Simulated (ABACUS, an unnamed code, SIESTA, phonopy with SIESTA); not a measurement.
**Y3Be (Pm-3m): frozen phonons in the unit cell**

Is this structure of Y3Be (Pm-3m) stable at the zone centre, and do the programs agree?

Calculated with the unnamed code; DFT LDA, scalar-relativistic, plane waves, PAW (first level).

The structure was built from a prototype and need not be the compound's stable phase.

**1. Starting point**

The structure is cubic, space group Pm-3m (No. 221). Conventional cell: a = 4.683 Å, b = 4.683 Å, c = 4.683 Å, α = 90.00°, β = 90.00°, γ = 90.00°. Nearest to Be lie 12 Y at 3.31 Å. Nearest to Y lie 4 Be at 3.31 Å and 8 Y at 3.31 Å. Farther neighbours are not listed.

**2. A probe with smearing**

A cheap run with smearing and empty bands tells whether the crystal has a gap, which sets the smearing width and the k meshes later on.

input.yaml reads:

```yaml
crystal:
  lattice:
    - [4.68329668, 0.0, 0.0]
    - [0.0, 4.68329668, 0.0]
    - [0.0, 0.0, 4.68329668]
  atoms:
    - { symbol: Be, position: [0.0, 0.0, 0.0] }
    - { symbol: "Y", position: [0.0, 0.5, 0.5] }
    - { symbol: "Y", position: [0.5, 0.0, 0.5] }
    - { symbol: "Y", position: [0.5, 0.5, 0.0] }
kpoints:
  mp_grid: { grid: [4, 4, 4] }
hamiltonian:
  xc: lda
scf:
  occupations: { method: gaussian, width: 0.1 }
output:
  forces: true
  stress: true
  eigenvalues: true
```

Launch:

```console
$ dft run input.yaml --threads 2 --pin off --max-ram 5120MiB --backend cpu --events-out ev --progress --plain --runs-dir out
```

Numbers of over 12 decimals in the logs are rounded to 6 here.

Output:

```text
Engine: dft, x86_64-unknown-linux-gnu
Pseudopotentials: kind: paw
Pseudopotential: Be, paw, valence charge 2, recommended cutoff 420 eV (normal), Be.paw
Pseudopotential: Y, paw, valence charge 11, recommended cutoff 420 eV (normal), Y.paw
Functional definition: SPW92
  exchange = slater_x
  correlation = pw_c
Crystal: 4 atoms, lattice volume = 102.720 Å³
Basis set: ecut = 420 eV, 2007 PW (Γ)
Bands: 22, of which v1, the nominal top of the filled ones, is band 18 counted from 1 (17 counted from 0)
Symmetry: 48 space group operations
Space group: Pm-3m (ITA 221), of the structure as read, at distance tolerance 4.7e-5 Å
k-points: 10 of 64
Non-local potential: Be, projectors of the file, l = 0: 2, l = 1: 2, l = 2: 1
Non-local potential: Y, projectors of the file, l = 0: 3, l = 1: 2, l = 2: 2, l = 3: 1
PAW form: soft (Blöchl's): semilocal exchange-correlation on the pseudo side does not see the compensation charge
[...]
E_smearing   = -0.025460  (= −TS)
  E_closure    = -0.000000  (closes the sum)
  Σ components = -11323.894895   (vs F -11323.894895, Δ=0.00e0)
--- Forces (eV/Å), atoms counted from 1 ---
  atom   1  Be    -0.00000000    -0.00000000    -0.00000000
  atom   2  Y      0.00000000     0.00000000     0.00000000
  atom   3  Y      0.00000000    -0.00000000    -0.00000000
  atom   4  Y      0.00000000     0.00000000     0.00000000
  max |Σ_I F_I| component: 2.64e-29 eV/Å
--- Stress (GPa, compression-positive) ---
       -3.597888       0.000000       0.000000
        0.000000      -3.597888      -0.000000
        0.000000       0.000000      -3.597888
  P = ⅓ Tr σ = -3.5979 GPa (-35.979 kbar)
--- Band table (eV; the first three rows and the last of 10) ---
  k-point 0: bands = [... 14 lower, 8.4334, 8.4334, 8.6789, 8.6789, 8.6789, 10.7208, 10.7208, 10.7208]
  k-point 1: bands = [... 14 lower, 7.8314, 8.8052, 8.8052, 8.8748, 9.0261, 10.4697, 10.4697, 10.8181]
  k-point 2: bands = [... 14 lower, 7.8181, 8.8625, 8.8625, 9.1287, 9.9817, 10.6266, 10.6266, 11.2477]
  k-point 9: bands = [... 14 lower, 7.7331, 7.7331, 9.3740, 9.3740, 9.3740, 10.7320, 10.9770, 10.9770]
[key lines of the parts left out:]
SCF converged after 6 iterations
Free energy (F): -11323.894895 eV
Fermi energy:    9.143078 eV
```

The job ended after 0.46 s (2 threads of Intel Xeon 6975P-C (Granite Rapids), shared host; peak memory 0.37 GiB).

Numbers from this step:

```yaml
pressure: -3.598 GPa
volume_per_atom: 25.68 Å³
gap_on_the_k_mesh: 0 eV
```

No gap opens on this mesh, so smearing is kept; the start stands at -3.6 GPa.

**3. Relaxation**

Harmonic phonons need atoms free of forces, and the cell at zero pressure is wanted, so the reference level first brings cell and atoms to rest.

input.yaml: that of step 2 with these lines changed.

```diff
@@ -11,3 +11,3 @@
 kpoints:
-  mp_grid: { grid: [4, 4, 4] }
+  mp_grid: { grid: [10, 10, 10] }
 hamiltonian:
@@ -20 +20,6 @@
   eigenvalues: true
+relax:
+  adjacent_minimum: "off"
+  f_tol: 0.005
+  max_steps: 80
+  cell: { stress_tol: 0.05 }
```

Output:

```text
[...]
Crystal: 4 atoms, lattice volume = 102.720 Å³
Basis set: ecut = 420 eV, 2007 PW (Γ)
Bands: 22, of which v1, the nominal top of the filled ones, is band 18 counted from 1 (17 counted from 0)
Symmetry: 48 space group operations
[...]
k-points: 56 of 1000
[...]
SCF iter   1: F=—  HF=-11323.862805 eV  |F-HF|=—  |Δ(HF+E_count)|=         —  Δρ=5.53e-3  dr2=2.41e-2  ethr=1.77e-3  ⟨swp⟩=4.7  Hψ=5245  notcnv=0
[...]
SCF iter   6: F=-11323.856033 eV  HF=-11323.856033 eV  |F-HF|=6.24e-9  |Δ(HF+E_count)|=   1.94e-7  Δρ=3.99e-6  dr2=2.22e-8  ethr=2.86e-10  ⟨swp⟩=5.0  Hψ=4905  notcnv=0
SCF 1 converged in 6 iterations: F = -11323.856033 eV  dr2 = 2.22e-8
[...]
relax step   1: F+E_penalty+E_count = -11323.85603321 eV  Δ(F+E_penalty+E_count) = +0.000e0 eV  max|allowed force component| = 2.311e-29 eV/Å  Δτ_max = 0.0000 Å  P = -3.779 GPa  Ω = 102.720 Å³  (6 SCF iters, dr2 threshold 1.00e-7 eV, accepted)
[...]
relax step   2: F+E_penalty+E_count = -11323.94026512 eV  Δ(F+E_penalty+E_count) = -8.423e-2 eV  max|allowed force component| = 6.640e-30 eV/Å  Δτ_max = 0.0000 Å  P = +2.141 GPa  Ω = 90.432 Å³  energy of the carried Pulay correction = +3.003e-4 eV  (5 SCF iters, dr2 threshold 4.00e-7 eV, accepted)
[...]
relax step   4: F+E_penalty+E_count = -11323.96409666 eV  Δ(F+E_penalty+E_count) = -2.701e-4 eV  max|allowed force component| = 1.671e-29 eV/Å  Δτ_max = 0.0000 Å  P = -0.010 GPa  Ω = 94.142 Å³  energy of the carried Pulay correction = +2.057e-4 eV  (4 SCF iters, dr2 threshold 1.10e-7 eV, accepted)
[...]
relax step   5: F+E_penalty+E_count = -11323.96388930 eV  Δ(F+E_penalty+E_count) = +2.074e-4 eV  max|allowed force component| = 3.711e-29 eV/Å  Δτ_max = 0.0000 Å  P = -0.010 GPa  Ω = 94.142 Å³  stress off target by 1.01e-2 GPa  SCF on the basis re-selected at this cell (its energy is not comparable with the rows above)  (4 SCF iters)
basis re-selected at this cell: Δ(F+E_penalty+E_count) = +2.074e-4 eV, ΔP = +0.000 GPa vs the last step (what re-selecting the basis moved, of the pressure what is left beyond the Pulay correction that the steps carried, after the strain that the cell walked since its last selection, with what the two solves' SCF thresholds leave and, on support functions, any second-order correction that the steps lacked; it is no m [...]
SCF converged after 4 iterations
Free energy (F): -11323.963889 eV
[...]
Internal energy: -11323.936406 eV  (E = F + TS)
E sigma→0 (E₀):  -11323.950148 eV
Entropy (-TS):   -0.027483 eV (-6.871 meV/atom)
Fermi energy:    10.221204 eV
[...]
--- Stress (GPa, compression-positive) ---
       -0.010116      -0.000000       0.000000
       -0.000000      -0.010116      -0.000000
       -0.000000      -0.000000      -0.010116
  P = ⅓ Tr σ = -0.0101 GPa (-0.101 kbar)
--- Band table (eV; the first three rows and the last of 56) ---
  k-point 0: bands = [... 14 lower, 9.3303, 9.3303, 9.5656, 9.5656, 9.5656, 11.9238, 11.9238, 11.9238]
  k-point 1: bands = [... 14 lower, 9.2310, 9.4402, 9.6019, 9.6019, 9.6030, 11.8242, 11.8242, 11.9104]
  k-point 2: bands = [... 14 lower, 8.9389, 9.6899, 9.6899, 9.7083, 9.7578, 11.6641, 11.6641, 11.9335]
  k-point 55: bands = [... 14 lower, 8.7230, 8.7230, 10.5173, 10.5173, 10.5173, 12.0853, 12.0853, 12.0853]
--- Relaxed structure (4 steps of the walk, 4 accepted, 1 SCFs on fresh bases) ---
  F+E_penalty+E_count = -11323.96388930 eV   max|allowed force component| = 3.711e-29 eV/Å   (the final SCF, on the basis selected at the relaxed cell)
  cell:  # Å, volume = 94.1415 Å³
    - [4.549117, 0, 0]
    - [0, 4.549117, 0.0]
    - [0, 0.0, 4.549117]
  atoms:
    - { symbol: Be, position: [0, 0, 0] }
    - { symbol: Y, position: [0, 0.500000, 0.500000] }
    - { symbol: Y, position: [0.500000, 0, 0.500000] }
    - { symbol: Y, position: [0.500000, 0.500000, 0] }
```

The job ended after 8.9 s (2 threads; peak memory 0.47 GiB).

The steps of the relaxation:

| step | energy less that of the first step (eV) | largest force component (eV/Å) | pressure (GPa) | volume (Å³) |
| --- | --- | --- | --- | --- |
| 1 | 0.0000 | 0.0000 | -3.78 | 102.72 |
| 2 | -0.0842 | 0.0000 | 2.14 | 90.43 |
| 3 | -0.1078 | 0.0000 | -0.21 | 94.52 |
| 4 | -0.1081 | 0.0000 | -0.01 | 94.14 |
| 5* | -0.1079 | 0.0000 | -0.01 | 94.14 |

Relaxation steps marked * repeat the geometry before them on a plane-wave basis chosen anew for their cell, so energy and pressure can jump there.

Forces are held to the 48 operations that the run works with; a distortion that breaks them can't arise in this run.

| conventional cell, symmetrised | before | after | change |
| --- | --- | --- | --- |
| a (Å) | 4.683 | 4.549 | -2.9 % |
| b (Å) | 4.683 | 4.549 | -2.9 % |
| c (Å) | 4.683 | 4.549 | -2.9 % |
| volume (Å³/atom) | 25.68 | 23.54 | -8.4 % |

The relaxed structure:

```cif
data_structure
_symmetry_space_group_name_H-M 'P 1'
_symmetry_Int_Tables_number 1
_cell_length_a 4.5491
_cell_length_b 4.5491
_cell_length_c 4.5491
_cell_angle_alpha 90.000
_cell_angle_beta 90.000
_cell_angle_gamma 90.000
_cell_volume 94.14
loop_
_atom_site_label
_atom_site_type_symbol
_atom_site_fract_x
_atom_site_fract_y
_atom_site_fract_z
_atom_site_occupancy
Be1 Be 0.00000 0.00000 0.00000 1
Y2 Y 0.00000 0.50000 0.50000 1
Y3 Y 0.50000 0.00000 0.50000 1
Y4 Y 0.50000 0.50000 0.00000 1
```

Worked out from the results:

```yaml
pressure: -0.01012 GPa
volume_per_atom: 23.54 Å³
```

**4. Relaxing the cell and atoms**

The search is taken up again from its last cell.

input.yaml, the sections that differ from step 3:

```yaml
crystal:
  lattice:
    - [4.5491166986, 0.0, 0.0]
    - [0.0, 4.5491166986, 0.0]
    - [0.0, 0.0, 4.5491166986]
  atoms:
    - { symbol: Be, position: [0.0, 0.0, 0.0] }
    - { symbol: "Y", position: [0.0, 0.5, 0.5] }
    - { symbol: "Y", position: [0.5, 0.0, 0.5] }
    - { symbol: "Y", position: [0.5, 0.5, 0.0] }
output:
  forces: true
  stress: true
  eigenvalues: true
  write_density: true
  write_potential: true
  elf: true
  volumetric_format: npy
# kpoints, hamiltonian, scf, relax: as in step 3
```

Output:

```text
[...]
Crystal: 4 atoms, lattice volume = 94.142 Å³
Basis set: ecut = 420 eV, 1839 PW (Γ)
Bands: 22, of which v1, the nominal top of the filled ones, is band 18 counted from 1 (17 counted from 0)
Symmetry: 48 space group operations
[...]
k-points: 56 of 1000
[...]
SCF iter   1: F=—  HF=-11323.969403 eV  |F-HF|=—  |Δ(HF+E_count)|=         —  Δρ=5.43e-3  dr2=1.65e-2  ethr=1.77e-3  ⟨swp⟩=4.9  Hψ=5229  notcnv=0
[...]
SCF iter   6: F=-11323.963889 eV  HF=-11323.963889 eV  |F-HF|=3.70e-8  |Δ(HF+E_count)|=   1.37e-7  Δρ=6.83e-6  dr2=6.08e-8  ethr=2.86e-10  ⟨swp⟩=7.9  Hψ=7301  notcnv=0
SCF 1 converged in 6 iterations: F = -11323.963889 eV  dr2 = 6.08e-8
[...]
relax step   1: F+E_penalty+E_count = -11323.96388928 eV  Δ(F+E_penalty+E_count) = +0.000e0 eV  max|allowed force component| = 1.278e-28 eV/Å  Δτ_max = 0.0000 Å  P = -0.010 GPa  Ω = 94.142 Å³  (6 SCF iters, dr2 threshold 1.00e-7 eV, accepted)
[...]
eigensolver tolerance schedule: the retry pair's looser diagonalisation over-reported the residual by 1516.05 of it (diagonalisation noise at 0.14 of the residual, at the tolerance the schedule requests for it); recorded, not acted on — ethr = c·dr2/N_el stays at c = 1.0e-1
[...]
SCF 2 converged in 5 iterations: F = -11323.963889 eV  dr2 = 4.30e-12
relax step   2: F+E_penalty+E_count = -11323.96388930 eV  Δ(F+E_penalty+E_count) = -2.031e-8 eV  max|allowed force component| = 1.073e-28 eV/Å  Δτ_max = 0.0000 Å  P = -0.010 GPa  Ω = 94.142 Å³  stress off target by 1.01e-2 GPa  SCF on the basis re-selected at this cell (its energy is not comparable with the rows above)  (5 SCF iters)
basis re-selected at this cell: Δ(F+E_penalty+E_count) = -2.031e-8 eV, ΔP = +0.000 GPa vs the last step (what re-selecting the basis moved, of the pressure what is left beyond the Pulay correction that the steps carried, after the strain that the cell walked since its last selection, with what the two solves' SCF thresholds leave and, on support functions, any second-order correction that the steps lacked; it is no m [...]
SCF converged after 5 iterations
Free energy (F): -11323.963889 eV
[...]
Internal energy: -11323.936406 eV  (E = F + TS)
E sigma→0 (E₀):  -11323.950148 eV
Entropy (-TS):   -0.027483 eV (-6.871 meV/atom)
Fermi energy:    10.221204 eV
[...]
--- Stress (GPa, compression-positive) ---
       -0.010115       0.000000       0.000000
        0.000000      -0.010115       0.000000
        0.000000       0.000000      -0.010115
  P = ⅓ Tr σ = -0.0101 GPa (-0.101 kbar)
--- Band table (eV; the first three rows and the last of 56) ---
  k-point 0: bands = [... 14 lower, 9.3303, 9.3303, 9.5656, 9.5656, 9.5656, 11.9238, 11.9238, 11.9238]
  k-point 1: bands = [... 14 lower, 9.2310, 9.4402, 9.6019, 9.6019, 9.6030, 11.8242, 11.8242, 11.9104]
  k-point 2: bands = [... 14 lower, 8.9389, 9.6899, 9.6899, 9.7083, 9.7578, 11.6641, 11.6641, 11.9335]
  k-point 55: bands = [... 14 lower, 8.7230, 8.7230, 10.5173, 10.5173, 10.5173, 12.0853, 12.0853, 12.0853]
--- Relaxed structure (1 steps of the walk, 1 accepted, 1 SCFs on fresh bases) ---
[...]
cell:  # Å, volume = 94.1415 Å³
    - [4.5491166986, 0.0, 0.0]
    - [0.0, 4.5491166986, 0.0]
    - [0.0, 0.0, 4.5491166986]
  atoms:
    - { symbol: Be, position: [0.0, 0.0, 0.0] }
    - { symbol: Y, position: [0.0, 0.500000, 0.500000] }
    - { symbol: Y, position: [0.500000, 0.0, 0.500000] }
    - { symbol: Y, position: [0.500000, 0.500000, 0.0] }
```

It took 3.5 s on 2 threads; peak memory 0.47 GiB.

Little changed from the start: no atom moved by 0.005 Å and no cell edge by 0.1 %.

**5. Tight relaxation**

Linear response wants forces and stress near zero, so the relaxation is tightened. Mesh or smearing change with it, which can move the cell a little.

input.yaml, the sections that differ from step 4:

```yaml
scf:
  occupations: { method: methfessel_paxton, width: 0.15 }
output:
  forces: true
  stress: true
  eigenvalues: true
relax:
  adjacent_minimum: "off"
  f_tol: 0.001
  max_steps: 60
  cell: { stress_tol: 0.01 }
# crystal, kpoints, hamiltonian: as in step 4
```

Output:

```text
[...]
Crystal: 4 atoms, lattice volume = 94.142 Å³
Basis set: ecut = 420 eV, 1839 PW (Γ)
Bands: 22, of which v1, the nominal top of the filled ones, is band 18 counted from 1 (17 counted from 0)
Symmetry: 48 space group operations
[...]
k-points: 56 of 1000
[...]
SCF iter   1: F=—  HF=-11323.956995 eV  |F-HF|=—  |Δ(HF+E_count)|=         —  Δρ=5.44e-3  dr2=1.64e-2  ethr=1.77e-3  ⟨swp⟩=4.8  Hψ=5118  notcnv=0
[...]
SCF iter   6: F=-11323.951477 eV  HF=-11323.951477 eV  |F-HF|=3.71e-8  |Δ(HF+E_count)|=   1.37e-7  S|Δr|=    0.00e0  Δρ=6.81e-6  dr2=6.08e-8  ethr=2.86e-10  ⟨swp⟩=4.9  Hψ=4657  notcnv=0
SCF 1 converged in 6 iterations: F = -11323.951477 eV  dr2 = 6.08e-8
[...]
relax step   1: F+E_penalty+E_count = -11323.95147702 eV  Δ(F+E_penalty+E_count) = +0.000e0 eV  max|allowed force component| = 1.248e-28 eV/Å  Δτ_max = 0.0000 Å  P = -0.040 GPa  Ω = 94.142 Å³  (6 SCF iters, dr2 threshold 1.00e-7 eV, accepted)
[...]
relax step   2: F+E_penalty+E_count = -11323.95148601 eV  Δ(F+E_penalty+E_count) = -8.989e-6 eV  max|allowed force component| = 3.049e-30 eV/Å  Δτ_max = 0.0000 Å  P = +0.024 GPa  Ω = 94.022 Å³  energy of the carried Pulay correction = +3.044e-6 eV  (4 SCF iters, dr2 threshold 3.95e-9 eV, accepted)
[...]
relax step   4: F+E_penalty+E_count = -11323.95148612 eV  Δ(F+E_penalty+E_count) = +2.099e-6 eV  max|allowed force component| = 5.128e-30 eV/Å  Δτ_max = 0.0000 Å  P = -0.000 GPa  Ω = 94.067 Å³  stress off target by 1.70e-5 GPa  SCF on the basis re-selected at this cell (its energy is not comparable with the rows above)  (4 SCF iters)
[...]
SCF converged after 4 iterations
Stability not checked: this state was not tested for a lower state beside it, because cold or Methfessel-Paxton smearing, or corrected tetrahedra, fill the levels in a way that the test cannot read (fill_not_monotonic; see scf.lower_state_search)
Free energy (F): -11323.951486 eV
[...]
Internal energy: -11323.946965 eV  (E = F + TS)
E sigma→0 (E₀):  -11323.950356 eV
Entropy (-TS):   -0.004521 eV (-1.130 meV/atom)
Fermi energy:    10.234210 eV
[...]
--- Stress (GPa, compression-positive) ---
       -0.000017      -0.000000       0.000000
       -0.000000      -0.000017      -0.000000
        0.000000      -0.000000      -0.000017
  P = ⅓ Tr σ = -0.0000 GPa (-0.000 kbar)
--- Band table (eV; the first three rows and the last of 56) ---
  k-point 0: bands = [... 14 lower, 9.3392, 9.3392, 9.5734, 9.5734, 9.5734, 11.9356, 11.9356, 11.9356]
  k-point 1: bands = [... 14 lower, 9.2399, 9.4491, 9.6099, 9.6099, 9.6109, 11.8357, 11.8357, 11.9221]
  k-point 2: bands = [... 14 lower, 8.9481, 9.6982, 9.6982, 9.7162, 9.7671, 11.6751, 11.6751, 11.9449]
  k-point 55: bands = [... 14 lower, 8.7318, 8.7318, 10.5288, 10.5288, 10.5288, 12.0955, 12.0955, 12.0955]
--- Relaxed structure (3 steps of the walk, 3 accepted, 1 SCFs on fresh bases) ---
[...]
cell:  # Å, volume = 94.0667 Å³
    - [4.547911, 0, 0.0]
    - [0, 4.547911, 0]
    - [0, 0, 4.547911]
  atoms:
    - { symbol: Be, position: [0, 0, 0] }
    - { symbol: Y, position: [0, 0.5, 0.5] }
    - { symbol: Y, position: [0.5, 0, 0.5] }
    - { symbol: Y, position: [0.5, 0.5, 0] }
```

Run time: 6 s. Hardware: 2 threads; peak memory 0.47 GiB; 11 s of CPU time.

Little changed from the start: no atom moved by 0.005 Å and no cell edge by 0.1 %.

Worked out from the results:

| Item | Value |
| --- | --- |
| pressure | -1.70e-5 GPa |
| volume per atom | 23.52 Å³ |

The pressure is down to 1.7e-5 GPa, small enough for phonons.

[end of part 1 of 3]

[Host names and launcher messages were left out of these logs when they were recorded.]

[Logs are printed without paths, hosts, clocks, repeated set-up lines and the standing remarks that a program may print on its own settings, such as how far it seeks lower states.]

[Hosts, paths, dates, database ids (printed as entryN), source tags and the programs' standing remarks are cut or masked in the printed files.]
